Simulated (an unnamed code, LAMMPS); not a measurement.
# An extra electron or hole in glassy 61Al2O3-39P2O5 (mol %) (104 atoms), part 2 of 4

Aim: add and remove one electron in glassy 61Al2O3-39P2O5 (mol %) (104 atoms), with atoms held and relaxed, and read trapping energy and localisation.

unnamed code; Kohn-Sham DFT, PBE, PAW (set soft_1), plane waves.

The cell: 22 Al, 14 P and 68 O. The quench rate of 50 K/ps far exceeds what a furnace or splat quench reaches. The starting topology of bonds comes from the classical model. Sampling is at Γ alone, for a cell whose shortest periodic width is 11 Å.

So far. Step 2 (Single point at the start): The r.m.s. force at the start is 1.3 eV/Å. Step 3 (Relaxation): The relaxation converged after 12 steps, 8.34 eV below its start, with a largest force component of 0.033 eV/Å.

## 4. Single point at the relaxed geometry

The electronic structure is read at the final geometry, in a run of its own.

The input, input.yaml:

```yaml
crystal:
  lattice:
    - [10.78857, 0.0, 0.0]
    - [0.0, 10.78857, 0.0]
    - [0.0, 0.0, 10.78857]
  atoms:
    - { symbol: Al, position: [0.54878, 0.87169, 0.92527] }
    - { symbol: Al, position: [0.38514, 0.52867, 0.13117] }
    - { symbol: Al, position: [0.91563, 0.17727, 0.81834] }
    - { symbol: Al, position: [0.59204, 0.61593, 0.41561] }
    - { symbol: Al, position: [0.67581, 0.00675, 0.76945] }
    - { symbol: Al, position: [0.77307, 0.38353, 0.97019] }
    [... 92 atom lines left out ...]
    - { symbol: O, position: [0.56745, 0.70752, 0.93418] }
    - { symbol: O, position: [0.17295, 0.22184, 0.01775] }
    - { symbol: O, position: [0.64769, 0.2908, 0.93852] }
    - { symbol: O, position: [0.02307, 0.60151, 0.85771] }
    - { symbol: O, position: [0.91391, 0.87444, 0.50493] }
    - { symbol: O, position: [0.53857, 0.32927, 0.29932] }
kpoints:
  mp_grid: { grid: [1, 1, 1] }
hamiltonian:
  xc: pbe
  pseudopotentials: { kind: paw, paw: { folder: soft_1 } }
scf:
  occupations: { method: gaussian, width: 0.025 }
output:
  forces: true
  stress: true
  populations: true
  dos:
    method: { smearing: { sigma: 0.08 } }
    de: 0.1
    projected: { site_lists: { Al: [Al], O: [O], P: [P] } }
  eigenvalues: true
  write_density: true
  write_potential: true
  volumetric_format: npy
  elf: true
```

The run is started by

```sh
$ dft run input.yaml --threads 4 --pin off --max-ram 8192MiB --backend cpu --events-out ev --progress --plain --runs-dir out
```

Numbers of over 12 decimals in the logs are rounded to 6 here.

The log of the run:

```text
[...]
Crystal: 104 atoms, lattice volume = 1255.717 Å³
Basis set: ecut = 420 eV, 24573 PW (Γ), exchange–correlation on 150×150×150 points (8 copies of the dense FFT grid, shifted against one another)
Bands: 376, of which v1, the nominal top of the filled ones, is band 272 counted from 1 (271 counted from 0)
Symmetry: 1 space group operations
[...]
k-points: 1
[...]
SCF iter   1: F=—  HF=-61144.748907 eV  |F-HF|=—  |Δ(HF+E_count)|=         —  Δρ=1.33e-1  dr2=2.10e2  ethr=3.10e-3  ⟨swp⟩=7.0  Hψ=1841  notcnv=0  defer=9
[...]
SCF iter  12: F=-61086.884870 eV  HF=-61086.884870 eV  |F-HF|=2.28e-8  |Δ(HF+E_count)|=   1.87e-7  Δρ=2.25e-6  dr2=4.94e-8  ethr=1.84e-11  ⟨swp⟩=25.0  Hψ=4124  notcnv=0
SCF 1 converged in 12 iterations: F = -61086.884870 eV  dr2 = 4.94e-8
[...]
SCF converged after 12 iterations
Free energy (F): -61086.884870 eV
[...]
Internal energy: -61086.884870 eV  (E = F + TS)
E sigma→0 (E₀):  -61086.884870 eV
Fermi energy:    6.235452 eV
[...]
--- Forces (eV/Å), atoms counted from 1 ---
  atom   1  Al    -0.00204012     0.00777474    -0.01469601
  atom   2  Al     0.00267222     0.00299559     0.00789518
  atom   3  Al    -0.00090522     0.00572521    -0.00163007
  atom   4  Al    -0.00150124    -0.00545954     0.00818720
  atom   5  Al     0.00351601     0.00878811    -0.00454604
  atom   6  Al     0.00067012     0.00072107    -0.00100988
  atom   7  Al     0.00078936    -0.00525658     0.00710478
  atom   8  Al    -0.00367979    -0.00175732     0.01123618
  atom   9  Al     0.00454946    -0.00510276     0.00572525
  atom  10  Al    -0.00491487    -0.00581319     0.00740573
  atom  11  Al     0.00677734     0.00610409     0.01313957
  atom  12  Al     0.00399098     0.00175973     0.00371638
  atom  13  Al     0.00170812    -0.00133909     0.00002781
  atom  14  Al     0.00530077     0.00210841    -0.00698499
[...]
atom 103  O      0.00347957     0.00389552    -0.00785033
  atom 104  O     -0.00310135    -0.00294815     0.00135395
  max |Σ_I F_I| component: 9.02e-5 eV/Å
--- Stress (GPa, compression-positive) ---
        2.061308      -0.762796      -0.291620
       -0.762790       0.076707      -0.405213
       -0.291621      -0.405212       0.992781
  P = ⅓ Tr σ = 1.0436 GPa (10.436 kbar)
--- Band table (eV) ---
[...]
--- Löwdin populations: 104 sites ---
  site symbol       q [e]
     0     Al      1.6546
     1     Al      1.6044
     2     Al      1.6482
[...]
103      O      6.7523
  spilling = 0.013015 (of n_electrons = 544.000000)
```

It took 22 s on 4 threads of Arm Neoverse V2, shared host; peak memory 1.6 GiB; 84 s of CPU time.

Read from the output:

| Item | Value |
| --- | --- |
| free energy | -61086.8849 eV |
| free energy per atom | -587.3739 eV/atom |
| SCF cycles | 12 |
| pressure | 1.044 GPa |
| r.m.s. force component | 0.00692 eV/Å |
| longest force | 0.03078 eV/Å |
| Fermi energy | 6.235 eV |
| gap (highest filled to lowest empty level) | 3.558 eV |
| spilling of the projection | 0.01302 |

Löwdin charges by element and coordination (they lack the spilled electrons, 0.068 e an atom on average):

| element | coordination | atoms | mean charge (e) | spread | least | most |
| --- | --- | --- | --- | --- | --- | --- |
| Al | all | 22 | 1.36 | 0.0218 | 1.32 | 1.40 |
| Al | 4 | 16 | 1.37 | 0.0191 | 1.32 | 1.40 |
| Al | 5 | 6 | 1.34 | 0.02 | 1.32 | 1.37 |
| O | all | 68 | -0.776 | 0.0493 | -0.909 | -0.672 |
| O | 2 | 54 | -0.769 | 0.0461 | -0.909 | -0.672 |
| O | 3 | 14 | -0.807 | 0.0497 | -0.858 | -0.721 |
| P | all | 14 | 2.14 | 0.0106 | 2.12 | 2.16 |

States in the cell by windows of 1 eV, zero at the Fermi level; the larger projections on atomic orbitals stand beside the total:

```
from (eV)  to (eV)  total   O p  Al p  P p  O s
      -18      -17    2.6   0.0   0.4  0.0  2.0
      -17      -14    0.0   0.0   0.0  0.0  0.0
      -14      -13    3.9   2.3   0.1  0.4  0.5
      -13      -12    2.2   1.3   0.1  0.0  0.3
      -12      -11   15.4   9.5   0.7  0.2  2.1
      -11      -10   11.9   7.7   0.5  0.8  1.2
      -10       -9   27.8  19.6   1.1  3.4  1.1
       -9       -8   39.6  28.4   2.3  5.3  1.9
       -8       -7   30.5  23.5   2.3  2.1  1.4
       -7       -6   48.9  41.3   3.0  1.4  1.5
       -6       -5   65.5  58.7   2.6  1.2  1.2
       -5       -4   72.7  68.2   1.3  0.9  0.7
       -4       -3   59.8  57.4   0.9  0.2  0.5
       -3       -2   27.8  26.5   0.6  0.1  0.2
       -2       -1    2.1   2.0   0.1  0.0  0.0
       -1        1    0.0   0.0   0.0  0.0  0.0
        1        2    2.0   0.1   0.1  0.0  0.5
        2        3    0.0   0.0   0.0  0.0  0.0
        3        4   10.9   1.3   2.5  0.6  2.2
        4        5   24.6   2.9   7.7  3.0  3.7
```

The curve was stored every 0.10 eV, coarse against its broadening of 0.08 eV, so these counts are rough.

Between -25 and -18 eV lie 133 more states.

The levels nearest the highest filled one (over half full), pooled over k-points and spins:

```
level less the highest filled one (eV)  occupation
                                -0.913           2
                                -0.867           2
                                -0.720           2
                                -0.703           2
                                -0.345           2
                                     0           2
                                  3.56           0
                                  5.02           0
                                  5.15           0
                                  5.21           0
                                  5.46           0
                                  5.61           0
```

Valence density in the bc plane at fractional x = 0.549, with atoms of Al and P and O within 0.2 Å of it. It is the smooth field of the valence electrons, not physical close to the nuclei.

Ten steps, logarithmic in the rise over the least value, from '_' (0.0 e/Å³) to '@' (6.8 e/Å³), each cell a mean:
```
....--==**++======--::..__..::------==++##%%##++--..........
....::==++==::==++==::..______....::--++%%@@%%**--..__......
..::==****++======--..____________..::==**##**==--::::::::..
::==##@@%%##++--::....________________..------::::==++==--::
::++%%@@@@##==::..________......____________..::==**%%%%**--
::--**####++::..______......::....____________::==%%@@@@##==
....::----::..____..::::::::::::....________..::==##%%%%**--
________________..::------::......::::::::::....--==++==--::
________________..::--==--::....::--==++==--::....::::::..__
..........________..::::--::....--==++**++==--....------::..
--------::..________....::--------==++**++==::::--++****++==
========--..__________..--==++==------==--::....--**%%%%##++
----====--..__________..--++**++==::::::::::....::++##%%##**
======--::..______....::::--====--::..::----::....--==++====
******==::____..::====----::::::::::::--==++--::......::--==
%%@@%%++::__..::++##%%**==::......::::==++++==::..____..--++
@@@@%%++::__..--##@@@@%%++::........::--====--::..____..--**
**##**==..__..--**%%%%**==::________....::::::..........::==
====--::______..--====--::..__________________..::--==------
::........________......__....::::..__________..--**##**==--
..::::----::..__________..::==**++==::..______::==**####++--
::--==**##**--..________..==##@@%%**==::..____..--++**++==::
..--**%%@@%%++::..______::==%%@@@@##++--::::......::----::..
..::++##%%##++--::....__..--++##**++====++++==--::::::::::..
```
Columns run along b (10.8 Å), rows up along c (10.8 Å). Atoms in or near the plane, at fractional coordinates: Al at (0.87, 0.93), Al at (0.80, 0.62), Al at (0.49, 0.64), P at (0.03, 0.46), P at (0.20, 0.92), O at (0.52, 0.07), O at (0.12, 0.81), O at (0.04, 0.31), O at (0.89, 0.76), O at (0.71, 0.93), O at (0.33, 0.30).

Electrostatic potential energy in the bc plane at fractional x = 0.549, with atoms of Al and P and O within 0.2 Å of it. With pseudopotentials it is smooth inside the atoms' cores, unlike the true potential.

Values in eV, 13 rows by 16 columns, each cell a mean:
```
  7   5 -21 -35 -15   7  10   9   6   0 -11 -31 -10  -4  -2  -3
  7  -5 -25 -28 -10   7  10  10   9   9   5  -8  -1  -5  -4  -1
  6 -23 -27   4   8  10  10   9   9   9  10   9   8  -7 -23   1
  8   6   7  10  11  10   7  -2  -3   5   8   5   0 -11 -22   3
  9   9  10  10  11  10   0   1   0  -2   4  -3   1  -3   1   9
  3   6   9  10  10  10   4  -5  -5   1  -3   0  -5  -6  -5   5
-33 -21   5  10  10   9   8   1   2  -3  -2   5   6   0 -25 -19
-31 -19   6  10  10   7   6   6   0  -7  -7   2  10  11   7  -8
-30 -13  10  11  -1 -22  -1   7   5  -1  -1   3  10  11  10   4
-15  -3  10  11  -1 -20   1   8   9   9   9  10  10  10   9   5
-10  -1   8  11  11   9   9   9   8   9   9   9   9   1  -6  -5
 -7  -4  -6   8  10  10  10  -3 -22  -2   6   8   9   1  -7  -2
  6  -7 -29  -4   6   9  10  -2 -23 -12  -4   4   7   2   0   4
```
Columns run along b (10.8 Å; values clipped at the 3rd and 97th percentile), rows up along c (10.8 Å). Atoms in or near the plane, at fractional coordinates: Al at (0.87, 0.93), Al at (0.80, 0.62), Al at (0.49, 0.64), P at (0.03, 0.46), P at (0.20, 0.92), O at (0.52, 0.07), O at (0.12, 0.81), O at (0.04, 0.31), O at (0.89, 0.76), O at (0.71, 0.93), O at (0.33, 0.30).

Between filled and empty levels lie 3.56 eV (at Γ alone); a semilocal functional tends to put such gaps too low. In a disordered cell it changes from sample to sample, and tail or defect levels can set it. Mean Löwdin charges: Al +1.36, O -0.78, P +2.14 e (they miss 1.3 % of the electrons, so they add up to more than the cell's charge).

## 5. An extra electron, atoms held

The electron count changes by one with the atoms held: a vertical process, on a uniform background, with spin and a narrow Fermi–Dirac smearing. Its energy against the neutral cell hangs on the program's zero of potential.

The input, input.yaml:

```yaml
crystal:
  lattice:
    - [10.78857, 0.0, 0.0]
    - [0.0, 10.78857, 0.0]
    - [0.0, 0.0, 10.78857]
  atoms:
    [... the 104 atom lines of step 4 ...]
total_charge: -1
kpoints:
  mp_grid: { grid: [1, 1, 1] }
hamiltonian:
  xc: pbe
  pseudopotentials: { kind: paw, paw: { folder: soft_1 } }
scf:
  occupations: { method: fermi_dirac, width: 0.01 }
  lower_state_search: "off"
output:
  forces: true
  stress: true
  populations: true
  dos:
    method: { smearing: { sigma: 0.15 } }
    de: 0.1
    projected: { site_lists: { Al: [Al], O: [O], P: [P] } }
  eigenvalues: true
  write_density: true
  write_potential: true
  volumetric_format: npy
magnetization:
  spin_polarized: true
  initial_magnetization: 1
```

The log of the run:

```text
[...]
Crystal: 104 atoms, lattice volume = 1255.717 Å³
Basis set: ecut = 420 eV, 24573 PW (Γ), exchange–correlation on 150×150×150 points (8 copies of the dense FFT grid, shifted against one another)
Bands: 377, of which v1, the nominal top of the filled ones, is band 273 counted from 1 (272 counted from 0)
Symmetry: 1 space group operations
[...]
k-points: 1
[...]
Starting moments: Σ|m| = 1 μB on 104 of 104 sites
[...]
SCF iter   1: F=—  HF=-61133.359907 eV  |F-HF|=—  |Δ(HF+E_count)|=         —  Δρ=6.47e-2 (↑6.41e-2 ↓6.47e-2)  dr2=1.98e2  dr2_m=4.96e-3  M=1.000 μB ∫|m|=1.003 μB  β_m=1.00  ethr=3.10e-3  ⟨swp⟩=6.0  Hψ=3558  notcnv=0  defer=146
[...]
spin=Collinear: Resta preconditioning applied to the charge; magnetization (m = ρ↑ − ρ↓) channel mixes plain (no charge-response kernel on spin).
SCF iter   2: F=—  HF=-61089.777020 eV  |F-HF|=—  |Δ(HF+E_count)|=         —  Δρ=2.98e-2 (↑2.96e-2 ↓2.98e-2)  dr2=4.60e1  dr2_m=3.16e-4  M=0.869 μB ∫|m|=0.902 μB  β_m=0.30  ethr=3.10e-3  ⟨swp⟩=3.0  Hψ=1405  notcnv=0  defer=199
[...]
SCF iter   7: F=—  HF=-61078.872006 eV  |F-HF|=—  |Δ(HF+E_count)|=   4.25e-2  Δρ=4.76e-4 (↑4.65e-4 ↓4.76e-4)  dr2=8.22e-3  dr2_m=1.30e-4  M=0.824 μB ∫|m|=0.858 μB  β_m=0.30  ethr=9.42e-6  ⟨swp⟩=4.0  Hψ=1002  notcnv=0  defer=194
[...]
spin-set hold released at iteration 7 (site moments contracting): the magnetisation degrees of freedom join the quasi-Newton model from the next iteration; the mixer history was flushed
SCF iter   8: F=—  HF=-61078.875043 eV  |F-HF|=—  |Δ(HF+E_count)|=   3.04e-3  Δρ=3.32e-4 (↑3.28e-4 ↓3.32e-4)  dr2=4.71e-3  dr2_m=7.20e-5  M=0.831 μB ∫|m|=0.864 μB  β_m=0.65  ethr=1.51e-6  ⟨swp⟩=2.0  Hψ=717  notcnv=0  defer=194
[...]
SCF iter  14: F=-61078.880744 eV  HF=-61078.880744 eV  |F-HF|=8.37e-10  |Δ(HF+E_count)|=   9.08e-8  Δρ=8.26e-7 (↑8.26e-7 ↓8.22e-7)  dr2=3.40e-8  dr2_m=1.53e-10  M=0.857 μB ∫|m|=0.894 μB  ethr=1.83e-11  ⟨swp⟩=24.0  Hψ=8092  notcnv=0
SCF 1 converged in 14 iterations: F = -61078.880744 eV  dr2 = 3.40e-8
[...]
SCF converged after 14 iterations
Magnetization: 0.8572 μB (272.9286 up, 272.0714 down)
Absolute magnetization: 0.8949 μB (∫|ρ↑−ρ↓|, with the PAW one-centre terms)
[...]
Per-site moments (μB) at R_I (Å): [(0.00274889, 0.736381), (0.0016936, 0.716675), (0.00331735, 0.723411), (0.0022908, 0.712088), (0.00156439, 0.742499), [...]
Free energy (F): -61078.880744 eV
[...]
Internal energy: -61078.875598 eV  (E = F + TS)
E sigma→0 (E₀):  -61078.878171 eV
Entropy (-TS):   -0.005146 eV (-0.049 meV/atom)
Fermi energy:    8.023906 eV
[...]
--- Forces (eV/Å), atoms counted from 1 ---
  atom   1  Al     0.00416800     0.02024183     0.04924476
  atom   2  Al     0.04193756    -0.01188385    -0.08640492
  atom   3  Al     0.01460892     0.16099311     0.17092627
  atom   4  Al     0.05995742    -0.01611018    -0.00679172
  atom   5  Al     0.02380192     0.11397350     0.04347056
  atom   6  Al     0.13307936    -0.04383913     0.00242039
  atom   7  Al     0.02322133    -0.03023185    -0.07935016
  atom   8  Al     0.05555616    -0.08569101     0.03913058
  atom   9  Al    -0.09685818    -0.13790517     0.07459665
  atom  10  Al    -0.01813905     0.08404371     0.01929143
  atom  11  Al     0.06176358     0.01446933    -0.06588136
  atom  12  Al     0.04177147     0.05353928    -0.14762552
  atom  13  Al     0.07392073     0.01337000     0.11675251
  atom  14  Al    -0.02280642     0.05339492     0.06662691
[...]
atom 103  O      0.01991833     0.00602938    -0.02296297
  atom 104  O     -0.07106705    -0.04324453     0.03289443
  max |Σ_I F_I| component: 5.51e-5 eV/Å
--- Stress (GPa, compression-positive) ---
        2.772271      -0.771713      -0.342347
       -0.771706       0.788813      -0.392413
       -0.342348      -0.392412       1.706971
  P = ⅓ Tr σ = 1.7560 GPa (17.560 kbar)
--- Band table (eV) ---
[...]
--- Löwdin populations: 104 sites ---
  site symbol       q [e]    m [muB]
     0     Al      1.6791     0.0209
     1     Al      1.6328     0.0231
     2     Al      1.6809     0.0310
[...]
103      O      6.7549     0.0024
  spilling = 0.013064 (of n_electrons = 545.000000)
```

Run time: 44 s. Hardware: 4 threads; peak memory 2.6 GiB; 2.9 min of CPU time.

An extra electron, atoms held: the energy stands 8.00 eV above that of the reference, with a moment of 0.86 μB.

The levels nearest the highest filled one (over half full), pooled over k-points and spins:

```
level less the highest filled one (eV)  occupation
                                 -3.96           1
                                 -3.63           1
                                 -3.62           1
                                     0       0.929
                                0.0513       0.071
                                  1.48           0
                                  1.55           0
                                  1.58           0
```

Spin density in the bc plane at fractional x = 0.549, with atoms of Al and P and O within 0.2 Å of it.

Ten even steps from '0' (-0.25 × 1e-3 e/Å³) to '9' (8.56 × 1e-3 e/Å³), each cell a mean:
```
210000143100000012102300111344
210000133100000112103300111234
100000133100000111100000000122
001540121100000111100000000011
000340000000001121111000002100
000000000000012333221111014200
110000000000013565322221000000
111100100000011355311121000000
111001110000001122000000000000
000000111000000100010000000000
000000011100000000000011100000
000000011110000000000111001210
000100011110000001112211000100
001110001111000011111110000001
000000000000000011100000000000
231000000021000111100000000000
331000000295000111100000000000
000000000011001111100000000000
111100000000111111110000000001
222110000111111000000000000001
332100001111100000000000001002
321000001111000571001000000013
310131001111001881011000000123
210251022110000100110000112333
```
Columns run along b (10.8 Å), rows up along c (10.8 Å). Atoms in or near the plane, at fractional coordinates: Al at (0.87, 0.93), Al at (0.80, 0.62), Al at (0.49, 0.64), P at (0.03, 0.46), P at (0.20, 0.92), O at (0.52, 0.07), O at (0.12, 0.81), O at (0.04, 0.31), O at (0.89, 0.76), O at (0.71, 0.93), O at (0.33, 0.30).

(Part 2 of 4 ends here.)

[Logs are printed without paths, hosts, clocks, repeated set-up lines and the standing remarks that a program may print on its own settings, such as how far it seeks lower states.]

[Hosts, paths, dates, database ids (printed as entryN), source tags and the programs' standing remarks are cut or masked in the printed files.]
